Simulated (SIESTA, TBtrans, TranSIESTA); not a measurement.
# Transport through Sb chain with a C atom bridging one bond, part 4 of 4

Wanted: T(E) and the current-voltage curve of Sb chain with a C atom bridging one bond. The current runs along the third cell vector; the first and last atoms are layers of the leads.

SIESTA 5.4.2, TranSIESTA 5.4.2 and TBtrans 5.4.2; PBEsol, numerical atomic orbitals (SZP), PseudoDojo norm-conserving files converted to PSML; Green functions with half-infinite leads (the session's first sound run).

So far, transmission at the Fermi level: step 4 (T(E) at 0 V, case first run) 1.78; step 6 (bias 0.1 V) 1.78; step 8 (bias 0.2 V) 1.78; step 10 (bias 0.4 V) 1.77.

### 12. Comparing the runs

The series side by side:

| bias (V) | excess charge of the open region (e) |
| --- | --- |
| 0.1 | -0.00261 |
| 0.2 | -0.00269 |
| 0.4 | -0.00339 |
| 0.7 | -0.00575 |

The runs together. Potential energy less that at 0 V against z:

| z (Å) | 0.1 (eV) | 0.2 (eV) | 0.4 (eV) | 0.7 (eV) |
| --- | --- | --- | --- | --- |
| 0 | 0.0500 | 0.1000 | 0.200 | 0.350 |
| 1 | 0.0476 | 0.0951 | 0.190 | 0.333 |
| 2 | 0.0451 | 0.0902 | 0.180 | 0.315 |
| 3 | 0.0427 | 0.0854 | 0.171 | 0.298 |
| 4 | 0.0405 | 0.0811 | 0.162 | 0.282 |
| 5 | 0.0386 | 0.0775 | 0.155 | 0.268 |
| 6 | 0.0379 | 0.0762 | 0.152 | 0.261 |
| 7 | 0.0396 | 0.0795 | 0.158 | 0.269 |
| 8 | 0.0384 | 0.0776 | 0.154 | 0.264 |
| 9 | 0.0237 | 0.0490 | 0.101 | 0.180 |
| 10 | 0.0167 | 0.0341 | 0.0683 | 0.122 |
| 11 | 0.0199 | 0.0397 | 0.0757 | 0.126 |
| 12 | 0.0161 | 0.0330 | 0.0642 | 0.107 |
| 13 | 0.00568 | 0.0139 | 0.0302 | 0.0547 |
| 14 | -0.00254 | -0.00169 | 0.00206 | 0.0148 |
| 15 | -0.0128 | -0.0236 | -0.0454 | -0.0761 |
| 16 | -0.0221 | -0.0430 | -0.0880 | -0.161 |
| 17 | -0.0234 | -0.0463 | -0.0966 | -0.183 |
| 18 | -0.0186 | -0.0364 | -0.0750 | -0.142 |
| 19 | -0.0311 | -0.0609 | -0.122 | -0.216 |
| 20 | -0.0422 | -0.0835 | -0.167 | -0.296 |
| 21 | -0.0406 | -0.0808 | -0.162 | -0.287 |
| 22 | -0.0392 | -0.0782 | -0.157 | -0.277 |
| 23 | -0.0401 | -0.0800 | -0.160 | -0.282 |
| 24 | -0.0418 | -0.0835 | -0.167 | -0.294 |
| 25 | -0.0439 | -0.0878 | -0.176 | -0.308 |
| 26 | -0.0462 | -0.0925 | -0.185 | -0.324 |
| 27 | -0.0487 | -0.0973 | -0.195 | -0.341 |

### 13. Transmission and current under bias, bias 0.7 V

This step: PBEsol, numerical atomic orbitals (SZP), PseudoDojo norm-conserving files converted to PSML; open system by non-equilibrium Green functions (TBtrans 5.4.2).

Input file TBT.fdf:

```
TS.Voltage 0.7 eV
%block TBT.k
  1 0 0 0.0
  0 1 0 0.0
  0 0 1 0.0
%endblock TBT.k
%block TBT.Contour.line
  from -2.0125 eV to 2.0125 eV
  delta 0.025 eV
  method mid-rule
%endblock TBT.Contour.line
TBT.T.Bulk true
TBT.DOS.Gf true
TBT.T.Eig 3
TBT.Elecs.Eta 0.0001 eV
TBT.DOS.A true
TBT.Current.Orb true
%include DEV.fdf
```

On the command line:

```console
OMP_NUM_THREADS=1 mpirun -n 2 tbtrans TBT.fdf > main.tbt0.7.out
```

What it wrote:

```text
[set-up: chosen lines alone; mixer, timer, moment and ruler lines and repeats of a warning are left out throughout]
                           *  WELCOME TO TBtrans  *
reinit: Reading from file TBT.fdf
reinit: System Label: DEV
tbt: Number of transport k-points = 1
tbt: Electronic temperature (reference)             =  300.0000 K
tbt: Voltage                                        =    0.7000 Volts
tbt:           >> Electrodes <<
tbt: >> Left
tbt:   Chemical shift                               =    0.350000 eV
tbt:   Electronic temperature                       =  300.000000 K
[...]
tbt:   Chemical shift                               =   -0.350000 eV
tbt:   Electronic temperature                       =  300.000000 K
tbt:   Electrode self-energy imaginary Eta          =  0.1000E-03 eV
ts:              >> TBtrans contour <<
 Left principal cell is perfect!
 Right principal cell is perfect!
Region (5): [A]-device
  [ 4 -- 8 ]
  [ 1 -- 3 ]
  [ 4 -- 5 ]
  [ 9 -- 11 ]
  [ 7 -- 8 ]
Region (3): [TRI] device region
tbt: [memory] sum of electrode and sparse: 488.207 kB
tbt: Estimated file size of DEV.TBT.nc: 2.335 MB
[...]
Currents (ensure entire Fermi function window):
Left -> Right, V [V] / I [A]: 0.700000     V / 0.479293E-04 A
Left -> Right, V [V] / P [W]: 0.700000     V / -.172072E-04 W
```

Run time: 1.6 s. Hardware: 2 MPI ranks of Arm Neoverse V2, shared host; peak memory 0.19 GiB.

One spin; bias 0.7 V. The transmission by energy, zero at the mean Fermi level:

| energy (eV) | transmission |
| --- | --- |
| -2.000 | 0.233 |
| -1.900 | 0.392 |
| -1.800 | 0.486 |
| -1.700 | 0.559 |
| -1.600 | 0.621 |
| -1.500 | 0.674 |
| -1.400 | 0.723 |
| -1.300 | 0.776 |
| -1.200 | 1.75 |
| -1.100 | 1.82 |
| -1.000 | 1.85 |
| -0.900 | 1.88 |
| -0.800 | 1.90 |
| -0.700 | 1.92 |
| -0.600 | 1.93 |
| -0.575 | 1.93 |
| -0.500 | 1.93 |
| -0.400 | 1.91 |
| -0.300 | 1.88 |
| -0.200 | 1.85 |
| -0.100 | 1.81 |
| 0.000 | 1.76 |
| 0.100 | 1.72 |
| 0.200 | 1.69 |
| 0.300 | 1.67 |
| 0.400 | 1.67 |
| 0.500 | 1.68 |
| 0.600 | 1.70 |
| 0.700 | 1.73 |
| 0.800 | 1.76 |
| 0.900 | 1.79 |
| 1.000 | 1.82 |
| 1.100 | 1.85 |
| 1.200 | 1.87 |
| 1.300 | 1.88 |
| 1.325 | 1.88 |
| 1.400 | 1.88 |
| 1.500 | 1.84 |
| 1.600 | 1.67 |
| 1.700 | 0.967 |
| 1.800 | 0.963 |
| 1.900 | 0.958 |
| 2.000 | 0.955 |

The current is 95.9 μA for both spins, so I/V is 1.77 G0. TBtrans prints one spin, half of that.

### 14. Side by side

Results by setting:

| bias (V) | current (A, both spins) |
| --- | --- |
| 0.1 | 1.38e-5 |
| 0.2 | 2.75e-5 |
| 0.4 | 5.50e-5 |
| 0.7 | 9.59e-5 |

The runs together. Transmission against energy, zero at the mean Fermi level:

| energy (eV) | 0.1 | 0.2 | 0.4 | 0.7 |
| --- | --- | --- | --- | --- |
| -2.000 | 0.212 | 0.213 | 0.216 | 0.233 |
| -1.800 | 0.369 | 0.373 | 0.437 | 0.486 |
| -1.600 | 0.637 | 0.632 | 0.624 | 0.621 |
| -1.400 | 1.21 | 1.20 | 1.01 | 0.723 |
| -1.200 | 1.53 | 1.54 | 1.59 | 1.75 |
| -1.000 | 1.73 | 1.74 | 1.76 | 1.85 |
| -0.800 | 1.85 | 1.85 | 1.87 | 1.90 |
| -0.600 | 1.91 | 1.91 | 1.91 | 1.93 |
| -0.575 | 1.91 | 1.91 | 1.92 | 1.93 |
| -0.525 | 1.91 | 1.91 | 1.92 | 1.93 |
| -0.475 | 1.91 | 1.91 | 1.92 | 1.92 |
| -0.400 | 1.91 | 1.91 | 1.91 | 1.91 |
| -0.200 | 1.86 | 1.86 | 1.86 | 1.85 |
| 0.000 | 1.78 | 1.78 | 1.77 | 1.76 |
| 0.200 | 1.71 | 1.71 | 1.70 | 1.69 |
| 0.400 | 1.70 | 1.69 | 1.69 | 1.67 |
| 0.600 | 1.72 | 1.72 | 1.72 | 1.70 |
| 0.800 | 1.77 | 1.77 | 1.77 | 1.76 |
| 1.000 | 1.83 | 1.83 | 1.82 | 1.82 |
| 1.200 | 1.87 | 1.87 | 1.87 | 1.87 |
| 1.400 | 1.91 | 1.91 | 1.90 | 1.88 |
| 1.550 | 1.93 | 1.92 | 1.90 | 1.79 |
| 1.575 | 1.93 | 1.92 | 1.90 | 1.74 |
| 1.600 | 1.93 | 1.92 | 1.89 | 1.67 |
| 1.800 | 1.84 | 1.80 | 0.977 | 0.963 |
| 2.000 | 0.982 | 0.975 | 0.965 | 0.955 |

### 15. The I-V curve, case first run

This step: PBEsol, numerical atomic orbitals (SZP), PseudoDojo norm-conserving files converted to PSML; open system by non-equilibrium Green functions (SIESTA post-processed).

The currents of all voltages are gathered, beside the estimate that a fixed zero-bias T(E) would give.

Current through one cell, both spins against bias:

| bias (V) | self-consistent (μA) | from the zero-bias transmission (μA) |
| --- | --- | --- |
| 0.000 | 0 | 0 |
| 0.100 | 13.8 | 13.8 |
| 0.200 | 27.5 | 27.5 |
| 0.400 | 55.0 | 55.2 |
| 0.700 | 95.9 | 96.8 |

### 16. Self-consistent junction, 0 V: eta = 1e-05

This step: PBEsol, numerical atomic orbitals (SZP), PseudoDojo norm-conserving files converted to PSML; open system by non-equilibrium Green functions (TranSIESTA 5.4.2).

Changed here: eta 1.00e-5 eV. The broadening keeps the self-energies finite; too much of it smears T(E).

Input file DEV.fdf:

```
SystemLabel DEV
NumberOfAtoms 11
NumberOfSpecies 2
%block ChemicalSpeciesLabel
  1 51 Sb
  2 6 C
%endblock ChemicalSpeciesLabel
LatticeConstant 1.0 Ang
%block LatticeVectors
  9.000000 0.000000 0.000000
  0.000000 9.000000 0.000000
  0.000000 0.000000 27.700000
%endblock LatticeVectors
AtomicCoordinatesFormat Ang
%block AtomicCoordinatesAndAtomicSpecies
  4.500000 4.500000 1.375000 1
  4.500000 4.500000 4.125000 1
  4.500000 4.500000 6.875000 1
  4.500000 4.500000 9.625000 1
  4.500000 4.500000 12.375000 1
  5.805862 4.500000 13.850000 2
  4.500000 4.500000 15.325000 1
  4.500000 4.500000 18.075000 1
  4.500000 4.500000 20.825000 1
  4.500000 4.500000 23.575000 1
  4.500000 4.500000 26.325000 1
%endblock AtomicCoordinatesAndAtomicSpecies
XC.Functional GGA
XC.Authors PBEsol
PAO.BasisSize SZP
PAO.EnergyShift 0.01 Ry
PAO.SplitNorm 0.15
Mesh.Cutoff 250 Ry
ElectronicTemperature 300 K
Spin non-polarized
MaxSCFIterations 200
SCF.MustConverge true
SCF.DM.Tolerance 0.002
SCF.H.Tolerance 0.03 eV
TS.SCF.DM.Tolerance 0.0001
TS.SCF.H.Tolerance 2.205e-04 Ry
SCF.Mixer.Method Pulay
SCF.Mixer.Weight 0.1
SCF.Mixer.History 10
WriteMullikenPop 1
%block kgrid.MonkhorstPack
  1 0 0 0.0
  0 1 0 0.0
  0 0 6 0.0
%endblock kgrid.MonkhorstPack
%block TS.Elecs
  Left
  Right
%endblock TS.Elecs
%block TS.Elec.Left
  HS ELEC.TSHS
  DM-init bulk
  chemical-potential Left
  semi-inf-direction -A3
  electrode-position 1
  bulk true
  Eta 1e-05 eV
  Out-of-core true
  tbt.Out-of-core false
%endblock TS.Elec.Left
%block TS.Elec.Right
  HS ELEC.TSHS
  DM-init bulk
  chemical-potential Right
  semi-inf-direction +A3
  electrode-position end -1
  bulk true
  Eta 1e-05 eV
  Out-of-core true
  tbt.Out-of-core false
%endblock TS.Elec.Right
%block TS.ChemPots
  Left
  Right
%endblock TS.ChemPots
%block TS.ChemPot.Left
  mu V/2
  contour.eq
    begin
      C-Left
      T-Left
    end
%endblock TS.ChemPot.Left
%block TS.Contour.C-Left
  part circle
  from -50.0 eV + V/2 to -10 kT + V/2
  points 25
  method g-legendre
%endblock TS.Contour.C-Left
%block TS.Contour.T-Left
  part tail
  from prev to inf
  points 10
  method g-fermi
%endblock TS.Contour.T-Left
%block TS.ChemPot.Right
  mu -V/2
  contour.eq
    begin
      C-Right
      T-Right
    end
%endblock TS.ChemPot.Right
%block TS.Contour.C-Right
  part circle
  from -50.0 eV - V/2 to -10 kT - V/2
  points 25
  method g-legendre
%endblock TS.Contour.C-Right
%block TS.Contour.T-Right
  part tail
  from prev to inf
  points 10
  method g-fermi
%endblock TS.Contour.T-Right
TS.Elecs.Neglect.Principal true
TS.Contours.Eq.Pole 2.5 eV
%block TS.Contours.nEq
  neq
%endblock TS.Contours.nEq
%block TS.Contour.nEq.neq
  part line
  from -|V|/2 - 5 kT to |V|/2 + 5 kT
  delta 0.02 eV
  method mid-rule
%endblock TS.Contour.nEq.neq
SaveElectrostaticPotential true
DM.UseSaveDM true
SolutionMethod transiesta
TS.Voltage 0 eV
TS.SCF.dQ.Converge false
TS.Contours.nEq.Eta 0.005 eV
```

On the command line:

```console
OMP_NUM_THREADS=1 mpirun -n 2 siesta DEV.fdf > main.v0.scf0.out
```

What it wrote:

```text
[...]
initatomlists: Number of atoms, orbitals, and projectors:     11   149   188
siesta: k-grid: Number of k-points = 4
ts: Voltage                                         =    0.0000 Volts
Attempting to read DM, EDM from TSDE file... Failed...
Attempting to read DM from file... Failed...
InitMesh: MESH = 90 x 90 x 270 = 2187000
[...]
iscf     Eharris(eV)        E_KS(eV)     FreeEng(eV)     dDmax    Ef(eV) dHmax(eV)
[...]
ts-scf:    7   -30381.166363   -30381.163564   -30381.163564  0.000229 -4.561905  0.004172
[...]
ts-q:    63.129    44.132     0.868    44.132     0.868 -0.231E-02
ts-scf:   10   -30381.164022   -30381.161783   -30381.161783  0.000059 -4.561905  0.001759
[...]
SCF Convergence by DM+H criterion
max |DM_out - DM_in|         :     0.0000588906
max |H_out - H_in|      (eV) :     0.0017591401
     Q(TS) - Q(dev)          :    -0.0023099357
SCF cycle converged after 10 iterations
Total charge                  [Q]  :    153.99769
Excess charge                [dQ]  : -2.30994E-03
siesta:         Total =  -24832.375504
siesta:         Fermi =      -4.561905
dhscf: Vacuum level (max, mean) =    0.135516    0.017609 eV
Job completed
```

The job ended after 24 s (2 MPI ranks; peak memory 0.65 GiB).

This step gave:

| Item | Value |
| --- | --- |
| excess charge of the open region | -0.00231 e |

The open region is not held to a fixed charge; it ends 0.0023 electron under neutrality, which is small. The largest force on an atom between the electrode layers and over 3 Å from them is 3.4 eV/Å, so this geometry lies far from its minimum at this level.

### 17. T(E) at 0 V: eta = 1e-05

This step: PBEsol, numerical atomic orbitals (SZP), PseudoDojo norm-conserving files converted to PSML; open system by non-equilibrium Green functions (TBtrans 5.4.2).

Edit TBT.fdf of step 13 so:

```diff
@@ -1,2 +1,2 @@
-TS.Voltage 0.7 eV
+TS.Voltage 0 eV
 %block TBT.k
@@ -14,3 +14,3 @@
 TBT.T.Eig 3
-TBT.Elecs.Eta 0.0001 eV
+TBT.Elecs.Eta 1e-05 eV
 TBT.DOS.A true
```

On the command line:

```console
OMP_NUM_THREADS=1 mpirun -n 2 tbtrans TBT.fdf > main.v0.tbt0.out
```

What it wrote:

```text
[set-up: chosen lines alone; mixer, timer, moment and ruler lines and repeats of a warning are left out throughout]
                           *  WELCOME TO TBtrans  *
reinit: Reading from file TBT.fdf
reinit: System Label: DEV
tbt: Number of transport k-points = 1
tbt: Electronic temperature (reference)             =  300.0000 K
tbt: No applied bias
tbt:           >> Electrodes <<
tbt: >> Left
tbt:   Chemical shift                               =    0.000000 eV
tbt:   Electronic temperature                       =  300.000000 K
[...]
tbt:   Chemical shift                               =    0.000000 eV
tbt:   Electronic temperature                       =  300.000000 K
tbt:   Electrode self-energy imaginary Eta          =  0.1000E-04 eV
ts:              >> TBtrans contour <<
 Left principal cell is perfect!
 Right principal cell is perfect!
Region (5): [A]-device
  [ 4 -- 8 ]
  [ 1 -- 3 ]
  [ 4 -- 5 ]
  [ 9 -- 11 ]
  [ 7 -- 8 ]
Region (3): [TRI] device region
tbt: [memory] sum of electrode and sparse: 488.207 kB
tbt: Estimated file size of DEV.TBT.nc: 2.335 MB
[...]
Currents (ensure entire Fermi function window):
Left -> Right, V [V] / I [A]:  0.00000     V /  0.00000     A
Left -> Right, V [V] / P [W]:  0.00000     V /  0.00000     W
```

The job ended after 1.6 s (2 MPI ranks; peak memory 0.2 GiB).

This step gave:

```
transmission at the Fermi level : 1.777
open channels of the lead       : 3.000
thermopower                     : 1.641 μV/K
```

One spin. The transmission by energy, zero at the Fermi level:

| energy (eV) | transmission |
| --- | --- |
| -2.000 | 0.212 |
| -1.900 | 0.285 |
| -1.800 | 0.368 |
| -1.700 | 0.465 |
| -1.600 | 0.691 |
| -1.500 | 0.996 |
| -1.400 | 1.21 |
| -1.300 | 1.38 |
| -1.200 | 1.52 |
| -1.100 | 1.64 |
| -1.000 | 1.73 |
| -0.900 | 1.80 |
| -0.800 | 1.85 |
| -0.700 | 1.88 |
| -0.600 | 1.91 |
| -0.525 | 1.91 |
| -0.500 | 1.91 |
| -0.400 | 1.91 |
| -0.300 | 1.89 |
| -0.200 | 1.86 |
| -0.100 | 1.82 |
| 0.000 | 1.78 |
| 0.100 | 1.74 |
| 0.200 | 1.71 |
| 0.300 | 1.70 |
| 0.400 | 1.70 |
| 0.500 | 1.71 |
| 0.600 | 1.73 |
| 0.700 | 1.75 |
| 0.800 | 1.77 |
| 0.900 | 1.80 |
| 1.000 | 1.83 |
| 1.100 | 1.85 |
| 1.200 | 1.87 |
| 1.300 | 1.89 |
| 1.400 | 1.91 |
| 1.500 | 1.93 |
| 1.575 | 1.93 |
| 1.600 | 1.93 |
| 1.700 | 1.91 |
| 1.800 | 1.86 |
| 1.900 | 1.67 |
| 2.000 | 0.993 |

The conductance is 1.78 G0, within 0.5 % of that of the case first run. The largest eigenchannels at the Fermi level pass 0.93, 0.55 and 0.29. By hand: Mott's formula S = −(π²k²T/3e) d ln T/dE has the factor 7.33 µV/K × eV at 300 K; T(−0.05 eV) = 1.798 and T(+0.05 eV) = 1.757 give a slope of -0.228 per eV and S ≈ 1.67 µV/K, against 1.64 from the full integral.

### 18. The I-V curve, case eta 1.00e-5 eV

This step: PBEsol, numerical atomic orbitals (SZP), PseudoDojo norm-conserving files converted to PSML; open system by non-equilibrium Green functions (SIESTA post-processed).

The current through one cell, both spins by bias:

| bias (V) | self-consistent (μA) | from the zero-bias transmission (μA) |
| --- | --- | --- |
| 0.0000 | 0 | 0 |
| 0.1000 | 13.8 | 13.8 |
| 0.2000 | 27.5 | 27.6 |

### 19. Summary of results

| Property | Result |
| --- | --- |
| conductance, first run | 1.78 G₀ |
| conductance, eta 1.00e-5 eV | 1.78 G₀ |
| current at 0.7 V, first run | 95.9 μA |
| current at 0.2 V, eta 1.00e-5 eV | 27.5 μA |

The junction conducts 1.78 G0 at zero bias and carries 95.9 μA at 0.7 V. In the case first run the junction passes 59 % of what the lead's channels allow. At 0.7 V the self-consistent current is 0.99 times what the zero-bias transmission gives. The geometry stands as built, unrelaxed; at zero bias the first case bears forces up to 3.4 eV/Å on atoms away from the electrode layers. The leads are evenly spaced chains of single atoms, an idealisation: real ones can dimerise or buckle, and some carry moments. Of the session's 20 records, 5 are not shown: repeated electrode runs and relaxations, cycles of the same form as earlier ones, some side tests of settings, or summaries that rest on unsound runs.

[Logs are printed without paths, hosts, clocks, repeated set-up lines and the standing remarks that a program may print on its own settings, such as how far it seeks lower states.]

[Hosts, paths, dates, database ids (printed as entryN), source tags and the programs' standing remarks are cut or masked in the printed files.]

[The hand estimate by Mott's formula is printed only where it lies within 25 % of the full integral.]
